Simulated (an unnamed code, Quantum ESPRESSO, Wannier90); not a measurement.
# Ballistic channels from Wannier functions: straight Zn chain, spacing 2.42 Å, part 6 of 6

How many channels does the wire offer, and does a small Wannier basis get them right? The wire: straight Zn chain, spacing 2.42 Å.

Quantum ESPRESSO 7.5 and Wannier90 3.1.0; plane-wave DFT, PBEsol, GBRV ultrasoft pseudopotentials; cross-check by the unnamed code with PAW datasets.

So far. Step 6 (Wannier functions and transport, with num_wann = 4): The frozen window can't hold more states than there are functions: narrow it or add projections. Step 9 (Wannier functions and transport): Bands and channels are those of the Wannier model: bands that were not projected, and all outside the frozen window, are missing or only approximate.

### Step 13. Cross-check with the unnamed code

As a check, the same structure is run in the unnamed code.

Level of this step: plane-wave DFT, PBEsol, unnamed-code PAW (unnamed code).

System of this step: straight Zn chain, spacing 2.42 Å, 2 periods. The cell holds 2 atoms: 2 Zn. Cell: a = 8.000 Å, b = 8.000 Å, c = 4.836 Å, α = 90.0°, β = 90.0°, γ = 90.0°. Vacuum lies along a and b. The structure's axis is c.

input.yaml

```yaml
crystal:
  lattice:
    - [8.0, 0.0, 0.0]
    - [0.0, 8.0, 0.0]
    - [0.0, 0.0, 4.836]
  atoms:
    - { symbol: Zn, position: [0.0, 0.0, 0.0] }
    - { symbol: Zn, position: [0.0, 0.0, 0.5] }
kpoints:
  mp_grid: { grid: [1, 1, 14] }
hamiltonian:
  xc: pbesol
scf:
  occupations: { method: fermi_dirac, width: 0.05 }
  convergence: { dr2_threshold: 1.0e-08 }
output:
  transmission:
    leads: [[0, 0]]
    e_range: [-4.0, 2.0]
    de: 0.05
    kmesh: [1, 1]
    reduced_basis: true
```

On the command line:

```sh
$ dft run input.yaml --threads 4 --pin off --max-ram 12288MiB --backend cpu --events-out ev --progress --plain --runs-dir out
```

Numbers of over 12 decimals in the logs are rounded to 6 here.

Output:

```text
Engine: dft, x86_64-unknown-linux-gnu
Pseudopotentials: kind: paw
Pseudopotential: Zn, paw, valence charge 12, recommended cutoff 420 eV (normal), Zn.paw
Functional definition: PBEsol
  exchange = pbesol_x
  correlation = pbesol_c
Crystal: 2 atoms, lattice volume = 309.504 Å³
Basis set: ecut = 420 eV, 6009 PW (Γ)
Bands: 16, of which v1, the nominal top of the filled ones, is band 12 counted from 1 (11 counted from 0)
Symmetry: 32 space group operations
Space group: P4/mmm (ITA 123), of the structure as read, at distance tolerance 6.8e-5 Å
k-points: 8 of 14
Non-local potential: Zn, projectors of the file, l = 0: 2, l = 1: 2, l = 2: 3, l = 3: 1
PAW form: soft (Blöchl's): semilocal exchange-correlation on the pseudo side does not see the compensation charge
PAW frozen core: Zn, regenerated for the run's functional, and the local potential with it (the file was generated under x = pbe(κ = 0.804, μ = 0.219515), c = pbe(β = 0.066725))
PAW one-centre angular grid: Zn, 590 points (default); XC on 64 Gauss nodes
Initial density: superposition of atomic densities (neutral atoms: chi_scale 0, normalization atom), corrected by the library's trained network
Initial wavefunctions: pseudopotential atomic-orbital guess
Functional: x = pbesol(κ = 0.804, μ = 0.123457), c = pbesol(β = 0.046)
SCF iter   1: F=—  HF=-6559.217948 eV  |F-HF|=—  |Δ(HF+E_count)|=         —  Δρ=2.75e-3  dr2=3.30e-2  ethr=1.77e-3  ⟨swp⟩=5.8  Hψ=642  notcnv=0
preconditioner: auto → LDOS  [insulator: Δε(μ)=0.446 eV  Ē_g=8.699 eV  σ=0.050 eV  W_gap=0.81  n_scr=38 (ndim 8)  ℏωp=10.3 eV  f_vac=0.734  D(μ)=2.44/eV (n_scr^D=8)  ε∞_Penn≈2.4  β→1.0]
SCF iter   2: F=—  HF=-6559.213948 eV  |F-HF|=—  |Δ(HF+E_count)|=   4.00e-3  Δρ=2.46e-3  dr2=1.21e-2  ethr=1.37e-4  ⟨swp⟩=2.0  Hψ=320  notcnv=0
SCF iter   3: F=—  HF=-6559.213346 eV  |F-HF|=—  |Δ(HF+E_count)|=   6.02e-4  Δρ=2.19e-3  dr2=8.60e-3  ethr=5.04e-5  ⟨swp⟩=2.0  Hψ=256  notcnv=0
SCF iter   4: F=—  HF=-6559.209710 eV  |F-HF|=—  |Δ(HF+E_count)|=   3.64e-3  Δρ=8.09e-4  dr2=1.33e-3  ethr=3.58e-5  ⟨swp⟩=2.0  Hψ=304  notcnv=0
SCF iter   5: F=—  HF=-6559.209243 eV  |F-HF|=—  |Δ(HF+E_count)|=   4.67e-4  Δρ=2.13e-4  dr2=9.79e-5  ethr=5.53e-6  ⟨swp⟩=2.0  Hψ=240  notcnv=0
SCF iter   6: F=—  HF=-6559.209211 eV  |F-HF|=—  |Δ(HF+E_count)|=   3.18e-5  Δρ=2.74e-5  dr2=1.60e-6  ethr=4.08e-7  ⟨swp⟩=2.0  Hψ=208  notcnv=0
SCF iter   7: F=—  HF=-6559.209226 eV  |F-HF|=—  |Δ(HF+E_count)|=   1.54e-5  Δρ=1.66e-6  dr2=8.50e-9  ethr=4.17e-11  ⟨swp⟩=2.5  Hψ=458  notcnv=0
SCF iter   8: F=-6559.209226 eV  HF=-6559.209226 eV  |F-HF|=1.46e-11  |Δ(HF+E_count)|=   3.54e-9  Δρ=7.10e-8  dr2=1.84e-11  ethr=3.54e-11  ⟨swp⟩=1.0  Hψ=383  notcnv=0
SCF 1 converged in 8 iterations: F = -6559.209226 eV  dr2 = 1.84e-11
  greatest PAW one-centre occupation: 0.986 electrons in one spin orbital (limit 2), on the Zn atom at site 1 (counted from 0), in its partial waves of l = 2
transmission: 6 of 36 steps passed
transmission: 12 of 36 steps passed
[...]
transmission: 36 of 36 steps passed
SCF converged after 8 iterations
Free energy (F): -6559.209226 eV
Harris-Foulkes:  -6559.209226 eV  (|F-HF|=1.46e-11)
Internal energy: -6559.187881 eV  (E = F + TS)
E sigma→0 (E₀):  -6559.198554 eV
Entropy (-TS):   -0.021345 eV (-10.673 meV/atom)
Fermi energy:    -1.246746 eV
--- Per-component energies (eV) ---
  E_band       = -198.442238
  E_kinetic    = 260.704924
  E_local      = -6813.590241  (includes V_loc(G=0)·N_el)
  E_nonlocal   = 1224.276341
  E_hartree    = 3006.390965
  E_xc         = -268.952467
  E_vxc        = -101.230700  (∫ρ·V_xc dr)
  E_paw        = -3575.202074  (= ΣΔE_a)
  E_vpaw       = -781.384049  (= ΣTr[D̂ρ^β])
  E_aug_tail   = -0.000703  (compensation charges beyond the density's cutoff)
  E_ewald      = -394.409334
  E_core_change = 1.594710  (= ΣΔE_core)
  E_smearing   = -0.021345  (= −TS)
  E_closure    = 0.000000  (closes the sum)
  Σ components = -6559.209226   (vs F -6559.209226, Δ=0.00e0)
--- Band table (eV; the first three rows and the last of 8) ---
  k-point 0: bands = [... 8 lower, -8.4857, -8.3274, -6.7765, -1.1845, -1.1845, -1.0871, 0.3939, 0.8130]
  k-point 1: bands = [... 8 lower, -8.4977, -8.3426, -6.7523, -1.5450, -1.1455, -1.1455, 0.8451, 0.9178]
  k-point 2: bands = [... 8 lower, -8.5328, -8.3882, -6.6786, -2.3124, -1.0292, -1.0292, 0.9414, 1.8813]
  k-point 7: bands = [... 8 lower, -8.9240, -8.9240, -5.4247, -5.4247, 0.6248, 0.6248, 0.6248, 0.6248]
--- Transmission ---
  basis      : 561 plane waves across, 6 finite elements along
  points     : 1, standing for a mesh of 1 x 1
  energies   : 121 from -4.000000 to 2.000000 eV about the Fermi level, 0.050000 eV apart; the leads are filled to 0.000000 eV, and channels, transmission and decay are at 0.000000 eV
  crystal 0  : Zn2, at the sites [0, 0], period 4.8360 Å: whole cells are its period
    offset         : up to 0.0000 Å between an atom of the period and one for which it stands
    channels       : 1.000000e0 a spin
    conductance    : none, the energies end too early or step too widely for 300 K: set another output.transmission.e_range or a lower de, or, where they end at an eighth of basis.ecutwfc, a higher one
```

Wall time 18 s (4 threads of Intel Xeon Platinum 8259CL at 2.50GHz (Skylake/Cascade Lake), shared host); peak memory 0.64 GiB.

Read from the output:

| Item | Value |
| --- | --- |
| free energy | -6559.2092 eV |
| energy at zero smearing | -6559.1986 eV |
| smearing term TS | 0.02135 eV |
| Fermi energy | -1.247 eV |
| symmetry operations | 32 |
| lead channels at the Fermi level, one spin | 1 |

Per spin. The open channels by energy, zero at the Fermi level:

```csv
energy (eV),open channels
-4.0000,1
-3.7500,1
-3.5000,1
-3.2500,1
-3.0000,1
-2.7500,1
-2.5000,1
-2.2500,1
-2.0000,1
-1.7500,1
-1.5000,1
-1.2500,1
-1.0000,1
-0.7500,1
-0.5000,1
-0.2500,1
0.0000,1
0.2500,2
0.5000,2
0.7500,2
1.0000,2
1.2500,2
1.5000,2
1.7500,3
2.0000,3
```

### Step 14. By hand

1 channel × 77.48 µS = 77 µS, a two-terminal resistance of 12.906/1 = 12.91 kΩ whatever the wire's length, as long as nothing scatters.

### Step 15. Summary of results

| Quantity | Value |
| --- | --- |
| open channels at the Fermi level, per spin | 1 |
| total spread | 9.43 Å² |
| gauge-invariant spread | 7.65 Å² |
| largest band misfit in the frozen window | 0.0181 eV |
| channels at the Fermi level by the unnamed code | 1 |

In words: The wire offers 1 channel per spin at the Fermi level. Between -4 and 1.5 eV the channel count from Wannier functions equals that from the unnamed code's layer matching at 98 % of the energies; outside the frozen window the Wannier bands are not held to the plane-wave ones. A band edge of the lead lies within 0.06 eV of the Fermi level, so the channel count there hangs on small shifts and on temperature. Each plane-wave level in the frozen window has a Wannier level within 0.02 eV; this test doesn't see extra bands that a model may add. The wire is perfect, so the conductance only counts bands: each channel, with its partner of the other spin, carries G₀ = 2e²/h. It was run without spin polarisation, which was not tested.

[Logs are printed without paths, hosts, clocks, repeated set-up lines and the standing remarks that a program may print on its own settings, such as how far it seeks lower states.]

[Hosts, paths, dates, database ids (printed as entryN), source tags and the programs' standing remarks are cut or masked in the printed files.]

[Maps of the electrostatic potential energy from the unnamed code leave out the sawtooth potential of an applied field or a dipole correction, so their vacuum need not be flat; planar profiles and work functions include it.]
